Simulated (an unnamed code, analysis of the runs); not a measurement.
# Conductance against length: trans-(CH=CH)1 chain with thiolate ends, between Au (111) faces with adatoms, and longer members

Aim: the decay constant of the conductance with molecular length.

Program: the unnamed code. Level of theory: DFT PBE, plane waves, PAW; relaxation of a junction, electrodes held but for their tips, in the first sound run; inputs show where later runs differ. Results are calculated unless marked as measured.

Report form: the programs' logs are mostly left out.

**1. The structure**

The cell holds 80 atoms: 74 Au, 2 S, 2 C and 2 H. Cell: a = 8.825 Å, b = 8.825 Å, c = 28.792 Å, α = 90.0°, β = 90.0°, γ = 60.0°. Electrodes: Au (111) 3x3 face with an adatom; the apex atoms were set 7.512 Å apart; the free molecule is S/C=C/S. Regions: lower lead, 37 atoms (37 Au); bridge, 6 atoms (2 S, 2 C and 2 H); upper lead, 37 atoms (37 Au). The structure is stacked along c, and the current runs across the ab planes.

**2. Relaxing the junction, 80 atoms, molecule oligoene 1, thiolate ends, units 1**

The bridge and the electrodes' tips relax, while 72 atoms stay at the lead's spacing, so that the ends still repeat as a lead.

File input.yaml:

```yaml
crystal:
  lattice:
    - [8.8246926292, 0.0, 0.0]
    - [4.4123463146, 7.6424079975, 0.0]
    - [0.0, 0.0, 28.791690654]
  atoms:
    - { symbol: Au, position: [0.722222222, 0.722222222, 0.0] }
    - { symbol: Au, position: [0.722222222, 0.055555556, 0.0] }
    - { symbol: Au, position: [0.722222222, 0.388888889, 0.0] }
    - { symbol: Au, position: [0.055555556, 0.722222222, 0.0] }
    - { symbol: Au, position: [0.055555556, 0.055555556, 0.0] }
    - { symbol: Au, position: [0.055555556, 0.388888889, 0.0] }
    - { symbol: Au, position: [0.388888889, 0.722222222, 0.0] }
    - { symbol: Au, position: [0.388888889, 0.055555556, 0.0] }
[... 68 atom lines left out ...]
    - { symbol: Au, position: [0.944444444, 0.277777778, 0.916580893] }
    - { symbol: Au, position: [0.277777778, 0.611111111, 0.916580893] }
    - { symbol: Au, position: [0.277777778, 0.944444444, 0.916580893] }
    - { symbol: Au, position: [0.277777778, 0.277777778, 0.916580893] }
kpoints:
  mp_grid: { grid: [2, 2, 1] }
scf:
  occupations: { method: fermi_dirac, width: 0.1 }
hamiltonian:
  xc: pbe
relax:
  constraints:
    - { sites: [0, 1, 2, 3, 4, 5, 6, 7, 8, 9, 10, 11, 12, 13, 14, 15, 16, 17, 18, 19, 20, 21, 22, 23, 24, 25, 26, 27, 28, 29, 30, 31, 32, 33, 34, 35, 44, 45, 46, 47, 48, 49, 50, 51, 52, 53, 54, 55, 56, 57, 58, 59, 60, 61, 62, 63, 64, 65, 66, 67, 68, 69, 70, 71, 72, 73, 74, 75, 76, 77, 78, 79] }
  f_tol: 0.05
  max_steps: 35
```

On the command line:

```bash
$ dft run input.yaml --threads 16 --pin off --max-ram 61440MiB --backend cuda --events-out ev --progress --plain --runs-dir out --max-vram 78GiB
```

Elapsed: 26 s, on 1 × NVIDIA GB200 with 16 threads of Arm Neoverse V2, shared host; peak memory 1.9 GiB; 77 s of CPU time.

Relaxation path:

```
step  energy less that of the first step (eV)  largest force component (eV/Å)
   1                                   0.0000                          1.4198
   2                                  -0.0301                          1.2390
   3                                  -0.1490                          0.5261
   4                                  -0.1650                          0.0766
   5                                  -0.1679                          0.1224
   6                                  -0.1697                          0.0322
   7                                  -0.1639                          0.3137
   8                                  -0.1708                          0.0502
   9                                  -0.1705                          0.1786
  10                                  -0.1708                          0.1447
  11                                  -0.1714                          0.0321
  12                                  -0.1722                          0.0218
  13                                  -0.1727                          0.0865
  14                                  -0.1732                          0.0605
  15                                  -0.1737                          0.0441
```

Relaxation steps 7, 9, 10 were tried and not accepted.

The atoms that moved most (Å):

```
atom      dx      dy      dz  length
 S38   0.241  -0.448  -0.064   0.512
 S41  -0.241   0.448   0.064   0.512
 H43  -0.019  -0.436  -0.100   0.447
 H42   0.019   0.436   0.100   0.447
Au44   0.002   0.001   0.095   0.095
Au37  -0.002  -0.001  -0.095   0.095
 C40  -0.050  -0.046   0.006   0.068
 C39   0.050   0.046  -0.006   0.068
```

Numbers from this step:

```yaml
energy_at_zero_smearing: -975378.5582 eV
```

The largest force component on a free atom ends at 0.044 eV/Å, under the limit of 0.05. The apex atoms end 7.70 Å apart, and their nearest bridge atoms lie at 2.28 Å (Au–S) and 2.28 Å (Au–S).

**3. Transmission, 80 atoms, molecule oligoene 1, thiolate ends, units 1**

This step: DFT PBE, plane waves, PAW; transmission of a junction between electrodes (unnamed code).

The cell is now read as a scatterer between two semi-infinite leads, named by two sites one period apart. The scattering states in its self-consistent potential are matched to the leads' states at each energy. A mesh across the current samples the surface zone of the faces.

File input.yaml:

```yaml
crystal:
  lattice:
    - [8.8246926292, 0.0, 0.0]
    - [4.4123463146, 7.6424079975, 0.0]
    - [0.0, 0.0, 28.791690654]
  atoms:
    - { symbol: Au, position: [0.722222222, 0.722222222, 3.0e-10] }
    - { symbol: Au, position: [0.722222222, 0.055555556, 3.0e-10] }
    - { symbol: Au, position: [0.722222222, 0.388888889, 3.0e-10] }
    - { symbol: Au, position: [0.055555556, 0.722222222, 3.0e-10] }
    - { symbol: Au, position: [0.055555556, 0.055555556, 3.0e-10] }
    - { symbol: Au, position: [0.055555556, 0.388888889, 3.0e-10] }
    - { symbol: Au, position: [0.388888889, 0.722222222, 3.0e-10] }
    - { symbol: Au, position: [0.388888889, 0.055555556, 3.0e-10] }
[... 68 atom lines left out ...]
    - { symbol: Au, position: [0.944444444, 0.277777778, 0.9165808933] }
    - { symbol: Au, position: [0.277777778, 0.611111111, 0.9165808933] }
    - { symbol: Au, position: [0.277777778, 0.944444444, 0.9165808933] }
    - { symbol: Au, position: [0.277777778, 0.277777778, 0.9165808933] }
kpoints:
  mp_grid: { grid: [4, 4, 1] }
scf:
  occupations: { method: fermi_dirac, width: 0.1 }
hamiltonian:
  xc: pbe
output:
  transmission: { leads: [[71, 0]], e_range: [-0.7, 0.7], de: 0.035, kmesh: [4, 4] }
  dos: { projected: true, e_range: [-5, 4] }
  write_potential: true
  write_density: true
  volumetric_format: npy
```

Run time: 2.8 min. Hardware: 1 × NVIDIA GB200 with 16 threads; peak memory 17 GiB; 19 min of CPU time.

Numbers from this step:

| Property | Result |
| --- | --- |
| energy at zero smearing | -975380.8705 eV |
| transmission at the energy nearest the Fermi level, one spin | 0.8579 |
| step of the lead's Hamiltonian | 23.1 meV |
| conductance of the junction | 0.8011 G₀ |
| conductance of the bulk lead, a 3×3 cell, mean over the mesh | 7.684 G₀ |
| channels of the bulk lead, one spin, mean over the mesh | 7.688 |

Transmission, one spin against energy, zero at the Fermi level:

energy (eV), transmission, one spin and a bar:
```
   -0.700      0.057 #
   -0.630      0.062 #
   -0.560      0.070 #
   -0.490      0.083 ##
   -0.420      0.106 ###
   -0.350      0.142 ####
   -0.315      0.171 #####
   -0.245      0.271 ########
   -0.175      0.446 #############
   -0.105      0.784 ########################
   -0.035      0.963 ##############################
    0.000      0.858 ###########################
    0.035      0.682 #####################
    0.105      0.377 ###########
    0.175      0.214 ######
    0.245      0.137 ####
    0.315      0.141 ####
    0.350      0.159 ####
    0.420      0.062 #
    0.490      0.042 #
    0.560      0.033 
    0.630      0.028 
    0.700      0.024
```

Table of open channels of the lead, one spin by energy, zero at the Fermi level:

```
energy (eV)  open channels of the lead, one spin
     -0.700                                 5.69
     -0.665                                 5.81
     -0.595                                 5.81
     -0.560                                 5.81
     -0.490                                 5.81
     -0.455                                 5.81
     -0.420                                 6.56
     -0.350                                 6.56
     -0.315                                 7.31
     -0.280                                 7.69
     -0.210                                 7.69
     -0.175                                 7.69
     -0.105                                 7.69
     -0.070                                 7.69
     -0.035                                 7.69
      0.000                                 7.69
      0.035                                 7.69
      0.070                                 7.69
      0.105                                 7.69
      0.175                                 7.69
      0.210                                 7.31
      0.280                                 7.31
      0.315                                 7.31
      0.350                                 7.31
      0.420                                 7.31
      0.455                                 7.31
      0.490                                 7.31
      0.560                                 7.31
      0.595                                 7.31
      0.665                                 7.31
      0.700                                 7.31
```

The planar mean of the electrostatic potential energy, less the Fermi level oscillates, so the rows of the table below give means over windows of 1 Å about each position, cut where the curve ends. Its maxima inside the range that stand out by 2 % of the span (Å: eV): 1.2: 0.875, 3.6: 0.935, 6.0: 0.948, 10.5: 4.37, 13.1: 4.29, 16.0: 4.41, 20.4: 0.890, 22.9: 0.724, 25.0: 0.516, 27.5: 0.738. Its minima: 2.4: -16.2, 4.9: -16.1, 7.3: -15.6, 12.4: 3.17, 14.0: 3.18, 19.1: -16, 21.6: -16.2, 24.0: -16.1, 26.5: -16.0.

Planar mean of the electrostatic potential energy, less the Fermi level against z; means over each step:

z (Å), planar mean of the electrostatic potential energy, less the Fermi level (eV) and a bar from the least value:
```
        0      -13.8 
        1       -2.7 ###################
        2      -10.8 #####
        3       -7.9 ##########
        4       -4.8 ###############
        5      -13.1 #
        6       -1.6 ####################
        7      -13.0 #
        8       -4.1 ################
        9        2.8 ############################
       10        3.7 #############################
       11        3.7 #############################
       12        3.3 #############################
       13        3.9 ##############################
       14        3.4 #############################
       15        3.4 #############################
       16        4.0 ##############################
       17        2.9 ############################
       18        0.8 #########################
       19      -12.9 ##
       20       -4.5 ################
       21       -8.2 ##########
       22      -10.7 #####
       23       -2.7 ###################
       24      -13.9 
       25       -2.3 ###################
       26      -11.1 #####
       27       -7.7 ##########
       28       -5.0 ###############
```

By hand: the program gives 9.2038 × 10^13 S/m² over the cell's cross-section of 67.44 Å² = 6.744 × 10^-19 m², so one cell conducts 6.207 × 10^-5 S. Divided by G0 = 2e²/h = 7.748 × 10^-5 S this is 0.801 G0, a resistance of 16.1 kΩ.

The conductance is 0.801 G₀. The value hangs on where a semilocal functional puts the molecule's levels, which is known only roughly. The lead's Hamiltonian steps by 23.1 meV, which the program lets pass, though it counts in the error estimate. The largest term of the program's error estimate is 23 %, from the steps of its leads' Hamiltonians or their offsets.

**4. Landauer integrals, 80 atoms**

This step: Landauer integrals over the computed T(E), interpolated linearly between its energies (analysis of the runs above).

Conductance and thermopower are moments of T(E) over the thermal window; sliding the window along E stands for a gate that leaves T(E) rigid.

This step gave:

```yaml
conductance_at_300_k_interpolated_from_t_e: 0.7962 G₀
thermopower_at_300_k: 23.74 μV/K
lorenz_number_over_l0: 0.7979
```

T(E) held rigid; rough near sharp steps of T(E). Table of conductance at 300 K by shift of the leads' level:

```
shift of the leads' level (eV)  conductance at 300 K (G₀)
                        -0.350                      0.151
                        -0.300                      0.200
                        -0.250                      0.279
                        -0.200                      0.399
                        -0.150                      0.572
                        -0.100                      0.763
                        -0.050                      0.865
                         0.000                      0.796
                         0.050                      0.613
                         0.100                      0.424
                         0.150                      0.284
                         0.200                      0.196
                         0.250                      0.150
                         0.300                      0.137
                         0.350                      0.126
```

T(E) held rigid; rough near sharp steps of T(E). Table of thermopower at 300 K by shift of the leads' level:

```
shift of the leads' level (eV)  thermopower at 300 K (μV/K)
                        -0.350                        -39.7
                        -0.300                        -47.1
                        -0.250                        -52.0
                        -0.200                        -53.0
                        -0.150                        -46.8
                        -0.100                        -28.8
                        -0.050                        -2.80
                         0.000                         23.7
                         0.050                         44.8
                         0.100                         56.4
                         0.150                         58.3
                         0.200                         50.1
                         0.250                         29.1
                         0.300                         11.6
                         0.350                         28.1
```

The two levels move by half the bias each and T(E) is held rigid. The current from the zero-bias T(E) by bias:

```
bias (V)  current from the zero-bias T(E) (μA)
   0.000                                     0
   0.100                                  6.02
   0.200                                  11.2
   0.300                                  15.2
   0.400                                  17.9
   0.500                                  19.9
   0.600                                  21.4
   0.700                                  22.6
   0.800                                  23.5
```

By hand, Mott's formula: S = −(π²k²T/3e) d ln T/dE, and π²k²T/3e = 7.33 μV/K × eV at 300 K. The computed T is 0.936 at -0.070 eV and 0.509 at +0.070 eV, so d ln T/dE ≈ -4.35 per eV and S ≈ 31.9 μV/K, against 23.7 from the integrals. The two differ since ln T is not straight over the thermal window.

The thermopower is 23.7 μV/K. The Lorenz ratio is 0.80, where the Wiedemann-Franz law gives 1. These values rest on a semilocal level alignment and on the mesh across the current. Moving the level by up to 0.1 eV either way gives -29 to 56 μV/K.

**5. Relaxation of the scattering region, 84 atoms, molecule oligoene 2, thiolate ends, units 2**

This step: DFT PBE, plane waves, PAW; relaxation of a junction, electrodes held but for their tips (unnamed code).

System of this step: trans-(CH=CH)2 chain with thiolate ends, between Au (111) faces with adatoms. The cell holds 84 atoms: 74 Au, 2 S, 4 C and 4 H. Its edges and angles: a = 8.825 Å, b = 8.825 Å, c = 31.120 Å, α = 90.0°, β = 90.0°, γ = 60.0°. Electrodes: Au (111) 3x3 face with an adatom; the apex atoms were set 9.840 Å apart; the free molecule is S/C=C/C=C/S. Regions: lower lead, 37 atoms (37 Au); bridge, 10 atoms (2 S, 4 C and 4 H); upper lead, 37 atoms (37 Au). The structure is stacked along c, and the current runs across the ab planes.

File input.yaml:

```yaml
crystal:
  lattice:
    - [8.8246926292, 0.0, 0.0]
    - [4.4123463146, 7.6424079975, 0.0]
    - [0.0, 0.0, 31.1200037637]
  atoms:
    - { symbol: Au, position: [0.722222222, 0.722222222, 0.0] }
    - { symbol: Au, position: [0.722222222, 0.055555556, 0.0] }
    - { symbol: Au, position: [0.722222222, 0.388888889, 0.0] }
    - { symbol: Au, position: [0.055555556, 0.722222222, 0.0] }
    - { symbol: Au, position: [0.055555556, 0.055555556, 0.0] }
    - { symbol: Au, position: [0.055555556, 0.388888889, 0.0] }
    - { symbol: Au, position: [0.388888889, 0.722222222, 0.0] }
    - { symbol: Au, position: [0.388888889, 0.055555556, 0.0] }
[... 72 atom lines left out ...]
    - { symbol: Au, position: [0.944444444, 0.277777778, 0.922822081] }
    - { symbol: Au, position: [0.277777778, 0.611111111, 0.922822081] }
    - { symbol: Au, position: [0.277777778, 0.944444444, 0.922822081] }
    - { symbol: Au, position: [0.277777778, 0.277777778, 0.922822081] }
kpoints:
  mp_grid: { grid: [2, 2, 1] }
scf:
  occupations: { method: fermi_dirac, width: 0.1 }
hamiltonian:
  xc: pbe
relax:
  constraints:
    - { sites: [0, 1, 2, 3, 4, 5, 6, 7, 8, 9, 10, 11, 12, 13, 14, 15, 16, 17, 18, 19, 20, 21, 22, 23, 24, 25, 26, 27, 28, 29, 30, 31, 32, 33, 34, 35, 48, 49, 50, 51, 52, 53, 54, 55, 56, 57, 58, 59, 60, 61, 62, 63, 64, 65, 66, 67, 68, 69, 70, 71, 72, 73, 74, 75, 76, 77, 78, 79, 80, 81, 82, 83] }
  f_tol: 0.05
  max_steps: 35
```

Wall time 22 s (1 × NVIDIA GB200 with 16 threads); peak memory 1.9 GiB.

Step by step:

```
step  energy less that of the first step (eV)  largest force component (eV/Å)
   1                                   0.0000                          2.2621
   2                                  -0.0914                          1.2011
   3                                  -0.2139                          0.6023
   4                                  -0.2235                          0.4139
   5                                  -0.2354                          0.0515
   6                                  -0.2371                          0.0231
   7                                  -0.2381                          0.0293
   8                                  -0.2389                          0.0790
   9                                  -0.2399                          0.0589
  10                                  -0.2410                          0.0730
  11                                  -0.2414                          0.0926
  12                                  -0.2425                          0.0390
  13                                  -0.2425                          0.0386
```

The atoms that moved most (Å):

```
atom      dx      dy      dz  length
 H46  -0.072   0.443   0.044   0.451
 H45   0.072  -0.443  -0.044   0.451
 S43  -0.200   0.310   0.040   0.371
 S38   0.200  -0.310  -0.040   0.371
 H44   0.059   0.322   0.064   0.334
 H47  -0.059  -0.322  -0.064   0.334
 C41  -0.043   0.126  -0.008   0.134
 C40   0.043  -0.126   0.008   0.134
```

The largest force component on a free atom ends at 0.039 eV/Å, under the limit of 0.05. The apex atoms end 10.05 Å apart, and their nearest bridge atoms lie at 2.28 Å (Au–S) and 2.28 Å (Au–S).

(Part 1 of 3 ends here.)

[Logs are printed without paths, hosts, clocks, repeated set-up lines and the standing remarks that a program may print on its own settings, such as how far it seeks lower states.]

[Hosts, paths, dates, database ids (printed as entryN), source tags and the programs' standing remarks are cut or masked in the printed files.]
